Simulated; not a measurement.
## Amorphous Ga2O3: valence band and core levels

Aim: make a small model of amorphous Ga2O3 and see how disorder spreads its core levels and valence spectrum.

Main program and level: unnamed code; DFT, PBE, plane-wave PAW, scalar-relativistic; PAW set soft_1.

**1. Starting point**

The cell holds 40 atoms: 16 Ga and 24 O. Its edges and angles: a = 7.774 Å, b = 7.774 Å, c = 7.774 Å, α = 90.0°, β = 90.0°, γ = 90.0°. How the cell was made: glass; density 5.3 g/cm³; hottest run set to 3000 K; random start, relaxed, three short dynamics runs, relaxed.

**2. Relaxing the atoms**

Random starting positions are first pushed apart, with loose settings.

File input.yaml:

```yaml
crystal:
  lattice:
    - [7.7740536044, 0.0, 0.0]
    - [0.0, 7.7740536044, 0.0]
    - [0.0, 0.0, 7.7740536044]
  atoms:
    - { symbol: Ga, position: [0.6250954666, 0.897213801, 0.7756856902] }
    - { symbol: Ga, position: [0.22520719, 0.3001662849, 0.8735534454] }
    - { symbol: Ga, position: [0.0052653046, 0.8212284184, 0.7970694288] }
    - { symbol: Ga, position: [0.4679349528, 0.3030324268, 0.2784256121] }
    - { symbol: Ga, position: [0.2548695877, 0.4450763059, 0.504548259] }
    - { symbol: Ga, position: [0.6221792294, 0.9889601477, 0.2153086982] }
    - { symbol: Ga, position: [0.1602120339, 0.6125396043, 0.043942008] }
    - { symbol: Ga, position: [0.9171677732, 0.6292262545, 0.5141176466] }
    - { symbol: Ga, position: [0.5476351992, 0.3221633098, 0.7513249199] }
    - { symbol: Ga, position: [0.909179314, 0.1510622781, 0.9334193923] }
    - { symbol: Ga, position: [0.3460614391, 0.9481240614, 0.5733327176] }
    - { symbol: Ga, position: [0.7170859043, 0.6296221828, 0.9715607085] }
    - { symbol: Ga, position: [0.8401688172, 0.1124057415, 0.6037790253] }
    - { symbol: Ga, position: [0.0302888339, 0.0202155734, 0.252768678] }
    - { symbol: Ga, position: [0.8890728937, 0.3771387457, 0.266901142] }
    - { symbol: Ga, position: [0.2833314054, 0.9617092749, 0.0257912926] }
    - { symbol: O, position: [0.1837391183, 0.1650478394, 0.4743480252] }
    - { symbol: O, position: [0.2696402227, 0.7924406058, 0.1840672215] }
    - { symbol: O, position: [0.6171288331, 0.4063122699, 0.4175955692] }
    - { symbol: O, position: [0.6633085285, 0.6003476824, 0.7722059086] }
    - { symbol: O, position: [0.8309472126, 0.9150947467, 0.9898092514] }
    - { symbol: O, position: [0.7241263048, 0.6939210762, 0.4210511412] }
    - { symbol: O, position: [0.853492915, 0.4032533947, 0.0032767419] }
    - { symbol: O, position: [0.7869673621, 0.2454758512, 0.1424802058] }
    - { symbol: O, position: [0.7994915983, 0.68632865, 0.2124152008] }
    - { symbol: O, position: [0.702405878, 0.1295532466, 0.8150358692] }
    - { symbol: O, position: [0.5500785456, 0.846621614, 0.0843985119] }
    - { symbol: O, position: [0.8623562657, 0.2929399025, 0.7577306032] }
    - { symbol: O, position: [0.2880065728, 0.3054911116, 0.0770172667] }
    - { symbol: O, position: [0.5722482908, 0.5067256648, 0.0751085387] }
    - { symbol: O, position: [0.1248743824, 0.8847794579, 0.4741520378] }
    - { symbol: O, position: [0.3198906623, 0.0417220586, 0.3922008341] }
    - { symbol: O, position: [0.3236288616, 0.571122857, 0.7522445136] }
    - { symbol: O, position: [0.5892848554, 0.8027783742, 0.5504706805] }
    - { symbol: O, position: [0.1350876935, 0.5449458616, 0.7336871328] }
    - { symbol: O, position: [0.1012928424, 0.2495194621, 0.1736811883] }
    - { symbol: O, position: [0.9820931183, 0.7507221465, 0.1163443715] }
    - { symbol: O, position: [0.4557505957, 0.6617555983, 0.5078695682] }
    - { symbol: O, position: [0.7551807041, 0.2558381601, 0.4045484334] }
    - { symbol: O, position: [0.4328039319, 0.1398176464, 0.0610371475] }
kpoints:
  mp_grid: { grid: [1, 1, 1] }
scf:
  occupations: { method: fermi_dirac, width: 0.1 }
  n_extra_bands: 26
hamiltonian:
  xc: pbe
  pseudopotentials: { kind: paw, paw: { folder: soft_1 } }
output:
  forces: true
basis:
  ecutwfc: 320
relax:
  f_tol: 0.2
  max_steps: 25
```

Started as:

```bash
$ dft run input.yaml --threads 8 --pin off --max-ram 23552MiB --backend cpu --events-out ev --progress --plain --runs-dir out
```

Numbers of over 12 decimals in the logs are rounded to 6 here.

What it wrote:

```text
Warning: basis.ecutwfc = 320 eV is below the records' recommended 420 eV, and the density's cutoff is lower with it unless basis.ecutrho_ratio is high enough to keep the records' density cutoff: compare with a run at a higher cutoff
scf.n_extra_bands = 26 over 176 filled bands (N_el = 352.0): the run solves 202 bands
Engine: dft, x86_64-unknown-linux-gnu
Pseudopotentials: kind: paw
Pseudopotential: Ga, paw, valence charge 13, recommended cutoff 420 eV (normal), soft_1/Ga.paw
Pseudopotential: O, paw, valence charge 6, recommended cutoff 420 eV (normal), soft_1/O.paw
Functional definition: PBE
  parameter kappa = 0.804
  parameter beta = 0.066725
  exchange = pbe_x(kappa = kappa, mu = beta*pi^2/3)
  correlation = pbe_c(beta = beta)
Crystal: 40 atoms, lattice volume = 469.832 Å³
Basis set: ecut = 320 eV, 6043 PW (Γ), exchange–correlation on 96×96×96 points (8 copies of the dense FFT grid, shifted against one another)
Bands: 202, of which v1, the nominal top of the filled ones, is band 176 counted from 1 (175 counted from 0)
Symmetry: 1 space group operations
Space group: P1 (ITA 1), of the structure as read, at distance tolerance 7.8e-5 Å
k-points: 1
Non-local potential: Ga, projectors of the file, l = 0: 2, l = 1: 2, l = 2: 3, l = 3: 1
Non-local potential: O, projectors of the file, l = 0: 2, l = 1: 2, l = 2: 1
PAW form: soft (Blöchl's): semilocal exchange-correlation on the pseudo side does not see the compensation charge
PAW one-centre angular grid: Ga, 590 points (default); XC on 64 Gauss nodes
PAW one-centre angular grid: O, 110 points (default); XC on 64 Gauss nodes
Initial density: superposition of atomic densities (chi_scale 0.1, normalization cell, long waves 29 % of neutral atoms (reshape's long-wave potential 1.29 eV rms, cloud 1.88 Å wide))
Initial wavefunctions: pseudopotential atomic-orbital guess
Functional: x = pbe(κ = 0.804, μ = 0.219515), c = pbe(β = 0.066725)
SCF iter   1: F=—  HF=-74113.644766 eV  |F-HF|=—  |Δ(HF+E_count)|=         —  Δρ=1.82e-1  dr2=3.22e2  ethr=3.10e-3  ⟨swp⟩=6.0  Hψ=701  notcnv=0  defer=1
preconditioner: auto → Kerker (q_TF=auto, 2.600 Å⁻¹)  [metal: Δε(μ)=0.076 eV  Ē_g=15.116 eV  σ=0.100 eV  W_gap=0.19  n_scr=146 (ndim 8)  ℏωp=32.1 eV  f_vac=0.008  D(μ)=13.17/eV (n_scr^D=80)]
SCF iter   2: F=—  HF=-74085.777426 eV  |F-HF|=—  |Δ(HF+E_count)|=    2.79e1  Δρ=7.67e-2  dr2=6.36e1  ethr=3.10e-3  ⟨swp⟩=3.0  Hψ=452  notcnv=0  defer=1
SCF iter   3: F=—  HF=-74077.402522 eV  |F-HF|=—  |Δ(HF+E_count)|=    8.37e0  Δρ=3.41e-2  dr2=1.35e1  ethr=3.10e-3  ⟨swp⟩=5.0  Hψ=413  notcnv=0  defer=1
SCF iter   4: F=—  HF=-74075.537392 eV  |F-HF|=—  |Δ(HF+E_count)|=    1.87e0  Δρ=1.39e-2  dr2=1.71e0  ethr=3.10e-3  ⟨swp⟩=3.0  Hψ=429  notcnv=0  defer=2
[...]
relax step   5: F+E_penalty+E_count = -74105.97577258 eV  Δ(F+E_penalty+E_count) = -4.488e0 eV  max|allowed force component| = 2.248e0 eV/Å  Δτ_max = 0.1949 Å  (9 SCF iters, dr2 threshold 1.00e-4 eV, accepted)
relax step  10: F+E_penalty+E_count = -74117.69753512 eV  Δ(F+E_penalty+E_count) = -2.344e0 eV  max|allowed force component| = 2.851e0 eV/Å  Δτ_max = 0.1942 Å  (9 SCF iters, dr2 threshold 1.00e-4 eV, accepted)
relax step  15: F+E_penalty+E_count = -74126.29611957 eV  Δ(F+E_penalty+E_count) = -1.175e0 eV  max|allowed force component| = 8.452e-1 eV/Å  Δτ_max = 0.1950 Å  (7 SCF iters, dr2 threshold 1.00e-4 eV, accepted)
relax step  20: F+E_penalty+E_count = -74130.10748006 eV  Δ(F+E_penalty+E_count) = -5.942e-1 eV  max|allowed force component| = 3.987e-1 eV/Å  Δτ_max = 0.2000 Å  (8 SCF iters, dr2 threshold 1.00e-4 eV, accepted)
relax step  25: F+E_penalty+E_count = -74131.08788454 eV  Δ(F+E_penalty+E_count) = -7.882e-2 eV  max|allowed force component| = 2.745e-1 eV/Å  Δτ_max = 0.0738 Å  (10 SCF iters, accepted)
Step failed. What follows is not a result of the run: it is the report of the last solve that finished, which converged after 10 SCF iterations.
Free energy (F): -74131.087885 eV
Harris-Foulkes:  -74131.087885 eV  (|F-HF|=6.75e-9)
Internal energy: -74131.083926 eV  (E = F + TS)
E sigma→0 (E₀):  -74131.085905 eV
Entropy (-TS):   -0.003959 eV (-0.099 meV/atom)
Fermi energy:    9.094939 eV
--- Per-component energies (eV) ---
  E_band       = -898.764196
  E_kinetic    = 5859.862046
  E_local      = -30744.552125  (includes V_loc(G=0)·N_el)
  E_nonlocal   = -207.096876
  E_hartree    = 17479.602190
  E_xc         = -2721.054653
  E_vxc        = -3077.230815  (∫ρ·V_xc dr)
  E_paw        = -35839.876000  (= ΣΔE_a)
  E_vpaw       = -7689.032986  (= ΣTr[D̂ρ^β])
  E_aug_tail   = 0.078991  (compensation charges beyond the density's cutoff)
  E_ewald      = -27958.047499
  E_smearing   = -0.003959  (= −TS)
  E_closure    = 0.000000  (closes the sum)
  Σ components = -74131.087885   (vs F -74131.087885, Δ=0.00e0)
--- Forces (eV/Å), atoms counted from 1 ---
  atom   1  Ga     0.01686889     0.09889913    -0.01006736
  atom   2  Ga    -0.00973949    -0.05088146    -0.01794417
  atom   3  Ga    -0.00953580    -0.01683719     0.07396072
  atom   4  Ga    -0.03314577    -0.12546505     0.01022288
  atom   5  Ga    -0.24807601     0.24570980     0.04228126
  atom   6  Ga     0.03258156     0.16755895     0.07496251
  atom   7  Ga     0.05612806     0.00594709    -0.11533473
  atom   8  Ga     0.06495043    -0.02076379    -0.02166863
[...]
atom  37  O      0.21747825     0.02921286     0.03610438
  atom  38  O      0.18115884     0.07847930     0.01558383
  atom  39  O     -0.01987446     0.09930975    -0.01394554
  atom  40  O      0.13418467    -0.03580458    -0.07724692
  max |Σ_I F_I| component: 2.76e-4 eV/Å
End of that report.
Error: geometry relaxation did not converge after 25 steps: max|allowed force component| = 2.74e-1 eV/Å (threshold 2.0e-1). Raise `relax.max_steps` over both its present limit and 25, loosen `relax.f_tol`, or start from a geometry closer to equilibrium. Where this run's directory can be resumed (`checkpoint.write`), a resume goes on for up to `relax.max_steps` more
```

Run time: 32 s. Hardware: 8 threads of Intel Xeon 6975P-C (Granite Rapids), shared host; peak memory 0.59 GiB.

No converged result was reached; the numbers in the log don't describe the system.

The program's message: “Error: geometry relaxation did not converge after 25 steps: max|allowed force component| = 2.74e-1 eV/Å (threshold 2.0e-1). Raise `relax.max_steps` over both its present limit and 25, loosen `relax.f_ …”

[end of part 1 of 7]

[Logs are printed without paths, hosts, clocks, repeated set-up lines and the standing remarks that a program may print on its own settings, such as how far it seeks lower states.]

[Hosts, paths, dates, database ids (printed as entryN), source tags and the programs' standing remarks are cut or masked in the printed files.]

[Maps of the electrostatic potential energy from the program leave out the sawtooth potential of an applied field or a dipole correction, so their vacuum need not be flat; work functions include it.]
